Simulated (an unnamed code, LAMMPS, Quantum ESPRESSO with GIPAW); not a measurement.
# 29Si and 17O NMR of a model of titanosilicate glass

Aim: build a small model, relax it by DFT, and compute the NMR parameters of every atom, sorted by its surroundings. The system is a titanosilicate glass of 46 atoms, Ti2Si10Ba5O29.

Most raw output is cut from this account.

### 1. Melt and quench

A disordered network takes many picoseconds of dynamics to form, which is cheap only with a classical potential.

10 SiO2, 2 TiO2 and 5 BaO are placed at random in a cube, melted at 3000 K and cooled at 50 K/ps under a pair potential with partial charges, then annealed from 600 K and put through a short minimisation. The parameters are a working set for making starting structures, not a validated force field for this composition.

The input, glass.data:

```
glass

46 atoms
4 atom types

0 9.0123 xlo xhi
0 9.0123 ylo yhi
0 9.0123 zlo zhi

Masses

1 28.085 # Si
2 47.867 # Ti
3 137.327 # Ba
4 15.999 # O

Atoms # charge

1 1 2.4000 2.3221 0.1393 2.5816
2 1 2.4000 6.4068 3.5263 3.7202
3 1 2.4000 5.5693 7.4826 3.0999
4 1 2.4000 1.2544 0.5541 6.4602
5 1 2.4000 3.1204 2.5903 4.6237
6 1 2.4000 1.2311 7.4867 0.1265
7 1 2.4000 8.9713 5.5079 6.0072
8 1 2.4000 3.4833 5.6641 4.7443
9 1 2.4000 3.6878 4.7550 6.8278
10 1 2.4000 7.4355 2.7137 7.9672
11 2 2.4000 5.4979 0.4350 0.7903
12 2 2.4000 4.2414 7.2228 6.1420
13 3 1.2000 2.1777 2.3538 0.5193
14 3 1.2000 5.4594 0.4957 4.3233
15 3 1.2000 0.0253 0.4834 8.5422
16 3 1.2000 6.5685 5.4619 5.3829
17 3 1.2000 5.5830 3.6914 7.7743
18 4 -1.2000 1.1436 4.4860 2.8677
19 4 -1.2000 7.8959 3.9527 1.0642
20 4 -1.2000 8.4356 5.1883 8.9169
21 4 -1.2000 3.1352 0.0826 0.3445
22 4 -1.2000 7.7895 8.2147 3.1352
23 4 -1.2000 4.3105 3.1103 2.7628
24 4 -1.2000 6.0047 8.7045 7.6386
[... 19 lines left out ...]
44 4 -1.2000 8.9443 2.3391 1.5784
45 4 -1.2000 2.4721 6.0892 8.7322
46 4 -1.2000 3.0390 3.8569 0.8328
```

The input, in.glass:

```
units metal
atom_style charge
boundary p p p
read_data glass.data
pair_style hybrid/overlay coul/dsf 0.25 8.0 pedone 5.5
pair_coeff * * coul/dsf
pair_coeff 1 1 pedone 0 1 1 20 # Si-Si
pair_coeff 1 2 pedone 0 1 1 20 # Si-Ti
pair_coeff 1 3 pedone 0 1 1 20 # Si-Ba
pair_coeff 1 4 pedone 0.340554 2.0067 2.1 1 # Si-O
pair_coeff 2 2 pedone 0 1 1 20 # Ti-Ti
pair_coeff 2 3 pedone 0 1 1 20 # Ti-Ba
pair_coeff 2 4 pedone 0.024235 2.254703 2.708943 1 # Ti-O
pair_coeff 3 3 pedone 0 1 1 20 # Ba-Ba
pair_coeff 3 4 pedone 0.065011 1.547596 3.39341 5 # Ba-O
pair_coeff 4 4 pedone 0.042395 1.379316 3.618701 22 # O-O
neigh_modify every 1 delay 0 check yes one 4000
minimize 1e-6 1e-6 300 3000
reset_timestep 0
timestep 0.001
velocity all create 3000 1020 mom yes rot yes
thermo_style custom step temp pe press vol density
thermo 5000
fix 1 all nvt temp 3000 3000 0.1
run 20000
unfix 1
timestep 0.002
thermo 2250
dump 1 all custom 5400 quench.dump id type xs ys zs
dump_modify 1 sort id
fix 2 all nvt temp 3000 300 0.1
run 27000
unfix 2
undump 1
thermo 2500
fix 3 all npt temp 600 300 0.1 iso 1.0 1.0 1.0
run 15000
unfix 3
fix 4 all box/relax iso 0.0
minimize 1e-10 1e-8 2000 20000
write_dump all custom final.dump id type xs ys zs modify sort id
```

Started as:

```bash
lmp -in in.glass -log none -nocite
```

### 2. DFT relaxation

NMR parameters follow bond lengths and angles closely, so the start is relaxed by DFT first. Cell and atoms are free.

This step: DFT, PBE, plane waves, PAW, scalar-relativistic, relaxation; PAW set soft_1 (unnamed code).

The input, input.yaml:

```yaml
crystal:
  lattice:
    - [8.815631144, 0.0, 0.0]
    - [0.0, 8.815631144, 0.0]
    - [0.0, 0.0, 8.815631144]
  atoms:
    - { symbol: Ti, position: [0.916619, 0.11931, 0.681154] }
    - { symbol: Ti, position: [0.363394, 0.592845, 0.568176] }
    - { symbol: Si, position: [0.725295, 0.925502, 0.918048] }
    - { symbol: Si, position: [0.413894, 0.79088, 0.896971] }
    - { symbol: Si, position: [0.307451, 0.254376, 0.19193] }
    - { symbol: Si, position: [0.055516, 0.796715, 0.52691] }
    - { symbol: Si, position: [0.144345, 0.025685, 0.970071] }
    - { symbol: Si, position: [0.032098, 0.76792, 0.17857] }
[... 34 atom lines left out ...]
    - { symbol: O, position: [0.666162, 0.684891, 0.576958] }
    - { symbol: O, position: [0.786896, 0.483128, 0.756138] }
    - { symbol: O, position: [0.038702, 0.925712, 0.083542] }
    - { symbol: O, position: [0.32956, 0.429151, 0.128192] }
  symmetry: { detect: false }
kpoints:
  mp_grid: { grid: [2, 2, 2] }
scf:
  occupations: { method: fermi_dirac, width: 0.05 }
hamiltonian:
  xc: pbe
  pseudopotentials: { kind: paw, paw: { folder: soft_1 } }
output:
  forces: true
  stress: true
relax:
  f_tol: 0.04
  max_steps: 160
  escape_saddle: false
  cell: { stress_tol: 0.4, fix: [] }
```

Started as:

```bash
dft run input.yaml --threads 4 --pin off --max-ram 14336MiB --backend cpu --events-out ev --progress --plain --runs-dir out
```

Run time: 11 min. Hardware: 4 threads of Arm Neoverse V2, shared host; peak memory 3.2 GiB.

Relaxation path (22 of 34):

```csv
step,energy less that of the first step (eV),largest force component (eV/Å),pressure (GPa),volume (Å³)
1,0.0000,4.4124,4.60,685.11
3,-3.6705,0.9567,0.93,689.31
4,-4.1388,0.6447,0.34,694.10
6,-4.5912,0.5410,-0.28,707.21
7,-4.6916,0.7126,-0.21,708.14
9,-4.9558,0.4059,0.02,714.06
10,-5.0511,0.2840,0.01,718.65
12,-5.1502,0.2558,0.01,722.99
14,-5.2024,0.3197,-0.19,723.68
15,-5.2395,0.1735,0.21,720.76
17,-5.2741,0.1238,-0.08,719.73
18,-5.3097,0.1538,-0.09,717.15
20,-5.4030,0.5002,-0.17,712.01
21,-5.3755,0.5360,0.09,714.42
23,-5.3546,0.3060,-0.01,714.03
25,-5.4428,0.0756,0.08,714.23
26,-5.4374,0.0946,0.00,712.92
28*,-5.6353,0.0353,0.38,714.43
29,-5.6491,0.1336,0.18,719.20
31,-5.6491,0.0825,-0.04,725.40
32,-5.6451,0.1794,0.06,724.95
34*,-5.6760,0.0283,0.01,725.20
```

Relaxation steps marked * repeat the geometry before them on a plane-wave basis chosen anew for their cell, so energy and pressure can jump there. Other such steps can lie between the rows shown. Relaxation steps 21, 23, 26, 32 were tried and not accepted.

```csv
cell as run,before,after,change
a (Å),8.816,9.602,+8.9 %
b (Å),8.816,8.556,-2.9 %
c (Å),8.816,8.866,+0.6 %
α (°),90.00,85.86,-4.6 %
β (°),90.00,90.79,+0.9 %
γ (°),90.00,93.33,+3.7 %
volume (Å³/atom),14.89,15.77,+5.9 %
```

The atoms that moved most (Å, as changes of fractional coordinates times the final cell):

```csv
atom,dx,dy,dz,length
O26,-1.000,0.325,-1.157,1.563
O41,0.491,-0.592,-1.290,1.501
Ba17,0.444,-0.745,-0.887,1.241
O40,0.749,0.559,0.479,1.050
Ti1,-0.479,-0.495,-0.780,1.040
O18,-0.198,0.118,0.982,1.009
O22,-0.331,0.564,-0.738,0.986
O31,0.108,0.603,-0.722,0.947
```

### 3. Electric field gradients

Quadrupolar couplings follow from the ground-state density, with its shape near the nuclei restored by PAW, so they come from a single point.

This step: DFT, PBE, plane waves, PAW, scalar-relativistic, field gradients; PAW set soft_1, on the relaxed atoms.

The input, input.yaml:

```yaml
crystal:
  lattice:
    - [9.59829638, -0.2619309, -0.05903253]
    - [-0.2619309, 8.54601211, 0.31391068]
    - [-0.05903253, 0.31391068, 8.86013191]
  atoms:
    - { symbol: Ti, position: [0.86468969, 0.06300286, 0.59479385] }
    - { symbol: Ti, position: [0.34297557, 0.57235579, 0.5800605] }
[... 38 atom lines left out ...]
    - { symbol: O, position: [0.78349045, 0.05267899, 0.42583679] }
    - { symbol: O, position: [0.70954228, 0.49222128, 0.20480021] }
    - { symbol: O, position: [0.71510523, 0.67467825, 0.52085946] }
    - { symbol: O, position: [0.77893244, 0.52005631, 0.78733772] }
    - { symbol: O, position: [0.07599989, 0.92868928, 0.07386006] }
    - { symbol: O, position: [0.33376475, 0.40929875, 0.16343038] }
  symmetry: { detect: false }
kpoints:
  mp_grid: { grid: [2, 2, 2] }
scf:
  occupations: { method: fixed }
hamiltonian:
  xc: pbe
  pseudopotentials: { kind: paw, frozen_core: stored, paw: { folder: soft_1 } }
output:
  forces: true
  stress: true
  efg: { quadrupole_moments_barn: { Ti: 0.302, Ba: 0.236, O: -0.02558 } }
  write_density: true
  write_potential: true
  elf: true
  volumetric_format: npy
```

Elapsed: 40 s, on 4 threads; peak memory 3.2 GiB; 2.6 min of CPU time.

The largest coupling is 123.9 MHz, on Ba17 (Ba[8]).

ELF in the bc plane at fractional x = 0.060, with atoms of Si and Ba and O within 0.2 Å of it. It is the smooth field of the valence electrons, not physical close to the nuclei.

Values, 13 rows by 16 columns, each cell a mean:
```
0.17 0.14 0.32 0.20 0.08 0.49 0.77 0.79 0.67 0.23 0.02 0.02 0.03 0.25 0.50 0.45
0.08 0.35 0.58 0.38 0.20 0.79 0.40 0.25 0.79 0.67 0.08 0.00 0.00 0.01 0.04 0.04
0.04 0.19 0.36 0.21 0.14 0.73 0.58 0.41 0.80 0.50 0.06 0.08 0.03 0.01 0.02 0.02
0.29 0.06 0.03 0.04 0.06 0.22 0.56 0.66 0.45 0.16 0.43 0.51 0.21 0.07 0.30 0.47
0.79 0.38 0.05 0.33 0.45 0.19 0.05 0.06 0.04 0.32 0.71 0.72 0.43 0.27 0.70 0.79
0.79 0.54 0.07 0.40 0.62 0.37 0.19 0.28 0.11 0.13 0.49 0.59 0.32 0.33 0.79 0.65
0.64 0.27 0.04 0.18 0.33 0.24 0.20 0.30 0.13 0.03 0.11 0.23 0.30 0.27 0.44 0.62
0.08 0.04 0.21 0.42 0.40 0.22 0.27 0.35 0.17 0.03 0.11 0.54 0.79 0.77 0.42 0.11
0.01 0.09 0.48 0.67 0.54 0.23 0.46 0.65 0.45 0.07 0.13 0.61 0.77 0.78 0.68 0.19
0.01 0.02 0.22 0.39 0.24 0.06 0.19 0.38 0.21 0.04 0.11 0.32 0.61 0.62 0.32 0.07
0.35 0.06 0.01 0.02 0.02 0.02 0.03 0.05 0.03 0.06 0.17 0.15 0.25 0.34 0.53 0.53
0.73 0.23 0.01 0.01 0.03 0.09 0.08 0.03 0.03 0.09 0.23 0.26 0.20 0.73 0.72 0.74
0.63 0.15 0.05 0.02 0.02 0.06 0.11 0.12 0.05 0.05 0.15 0.15 0.15 0.63 0.78 0.76
```
Columns run along b (8.6 Å), rows up along c (8.9 Å). Atoms in or near the plane, at fractional coordinates: Si at (0.80, 0.53), Si at (0.77, 0.18), Si at (0.35, 0.45), Ba at (0.44, 0.84), O at (0.97, 0.59), O at (0.93, 0.07).

Electrostatic potential energy in the bc plane at fractional x = 0.060, with atoms of Si and Ba and O within 0.2 Å of it. With pseudopotentials it is smooth inside the atoms' cores, unlike the true potential.

Ten even steps from '_' (-33 eV) to '@' (11 eV), each cell a mean:
```
@@@@@@@@@@@@@@%%##**++**##%%@@@@@@@@@@@@@@@@@@@@
@@@@@@@@@@@@@@##++..__..==##%%@@@@@@@@@@@@@@@@@@
@@@@@@@@@@@@%%**::________++%%%%@@@@@@@@@@@@@@@@
@@@@@@@@@@@@%%**..________--##%%@@@@@@@@@@@@@@@@
@@@@@@@@@@@@%%##--________==##@@@@@@@@@@@@@@@@@@
@@@@@@@@@@@@@@%%**::....--**%%@@@@@@@@@@@@@@@@@@
@@@@@@@@@@@@@@@@%%##****##%%@@@@@@@@@@@@@@@@@@@@
@@@@@@@@@@@@@@@@@@%%%%%%%%@@@@@@@@@@@@%%@@@@@@%%
==%%@@@@@@@@@@@@@@@@@@@@@@@@@@%%######**####==..
__**@@@@@@@@%%%%%%%%@@@@@@@@@@@@##++::..--==____
..##@@@@@@%%##**++**%%%%@@@@@@@@##--..--..--::__
##@@@@@@@@%%++::....++%%@@@@@@@@##--..==..--**++
@@@@@@@@@@##--..==::::##%%@@@@@@%%++......++%%@@
@@@@@@@@@@##--..++::..**%%@@@@@@@@%%**==++##%%@@
@@@@@@@@@@%%**::__..==##@@@@@@@@@@%%==..==%%@@@@
@@@@@@@@@@@@%%##++**##%%@@@@@@@@@@%%::__::%%@@@@
@@@@@@@@@@@@@@@@%%%%%%@@@@@@@@@@%%##++::++%%@@@@
@@@@@@@@@@@@@@@@@@@@@@@@@@@@@@%%**--::--**%%@@@@
@@@@@@@@@@@@@@@@@@@@@@@@@@@@@@##--__::..--##@@@@
@@@@@@@@@@@@@@@@@@@@@@@@@@@@@@##--..**--..**%%@@
@@@@@@@@@@@@@@@@@@@@@@@@@@@@@@%%++......::----++
##@@@@@@@@@@@@@@@@@@@@@@@@@@@@@@##++----==____..
**@@@@@@@@@@@@@@@@@@@@@@@@@@@@@@%%%%##%%**..____
%%@@@@@@@@@@@@@@@@%%%%%%%%@@@@@@@@@@@@@@@@**--++
```
Columns run along b (8.6 Å; values clipped at the 3rd and 97th percentile), rows up along c (8.9 Å). Atoms in or near the plane, at fractional coordinates: Si at (0.80, 0.53), Si at (0.77, 0.18), Si at (0.35, 0.45), Ba at (0.44, 0.84), O at (0.97, 0.59), O at (0.93, 0.07).

### 4. Ground state in pw.x

gipaw.x reads the ground state of pw.x, so the SCF is repeated there with files that carry the core reconstruction and a tight threshold. One k-point at (¼, ¼, ¼) stands for the zone, which converges faster than Γ at the same cost.

A patched development version of Quantum ESPRESSO. The PAW files were made with ld1.x from the pslibrary 1.0.0 recipes, with GIPAW reconstruction switched on.

The input, scf.in:

```
&control
  calculation = 'scf'
  prefix = 'x'
  outdir = './tmp/'
  pseudo_dir = './'
/
&system
  ibrav = 0
  nat = 46
  ntyp = 4
  ecutwfc = 55
  ecutrho = 580
  nbnd = 144
  nosym = .true.
/
&electrons
  conv_thr = 1.0d-09
  mixing_beta = 0.7
  electron_maxstep = 100
/
ATOMIC_SPECIES
  Ti 47.867 Ti.pbe-spn-kjpaw_psl.1.0.0-gipaw.UPF
  Si 28.085 Si.pbe-n-kjpaw_psl.1.0.0-gipaw.UPF
  Ba 137.327 Ba.pbe-spn-kjpaw_psl.1.0.0-gipaw.UPF
  O 15.999 O.pbe-n-kjpaw_psl.1.0.0-gipaw.UPF
CELL_PARAMETERS angstrom
  9.59829638 -0.26193090 -0.05903253
  -0.26193090 8.54601211 0.31391068
  -0.05903253 0.31391068 8.86013191
ATOMIC_POSITIONS crystal
  Ti 0.86468969 0.06300286 0.59479385
  Ti 0.34297557 0.57235579 0.58006050
  Si 0.67749268 0.94754055 0.83039519
  Si 0.39942160 0.76122834 0.89504825
  Si 0.30981420 0.23758081 0.26388281
  Si 0.07544435 0.80107165 0.52546355
  Si 0.20812752 0.03643494 0.99865538
  Si 0.06234809 0.76550503 0.17958128
[... 34 atom lines left out ...]
  O 0.71510523 0.67467825 0.52085946
  O 0.77893244 0.52005631 0.78733772
  O 0.07599989 0.92868928 0.07386006
  O 0.33376475 0.40929875 0.16343038
K_POINTS crystal
  1
  0.25 0.25 0.25 1
```

Started as:

```bash
mpirun -np 4 pw.x -in scf.in > scf.out
```

### 5. Shieldings

A weak, long-wave magnetic field induces currents, and the field that they make at each nucleus is its shielding.

The input, nmr.in:

```
&inputgipaw
  job = 'nmr'
  prefix = 'x'
  tmp_dir = './tmp/'
  restart_mode = 'from_scratch'
  verbosity = 'low'
  q_gipaw = 0.01
  spline_ps = .true.
  conv_threshold = 1.0d-12
  use_nmr_macroscopic_shape = .false.
  pawproj(1) = .true.
  pawproj(2) = .true.
  pawproj(3) = .true.
  pawproj(4) = .true.
/
```

Started as:

```bash
mpirun -np 4 gipaw.x -in nmr.in > nmr.out
```

This build of gipaw.x prints that it isn't audited and that its numbers are no references by themselves.

The f-sum rule, a check on cutoff and mesh, is missed by at most 0.044 electrons on its diagonal, or 9.7e-4 an atom. Its off-diagonal terms don't vanish on a single k-point.

(Continued in part 2 of 2.)

[Logs are printed without paths, hosts, clocks, repeated set-up lines and the standing remarks that a program may print on its own settings, such as how far it seeks lower states.]

[Hosts, paths, dates, database ids (printed as entryN), source tags and the programs' standing remarks are cut or masked in the printed files.]

[Where a shifted k mesh is named, it is that of the shielding runs; field gradients and relaxations by the unnamed code can have run on the unshifted mesh.]

[This study's Quantum ESPRESSO runs used a patched development version (8.0dev).]
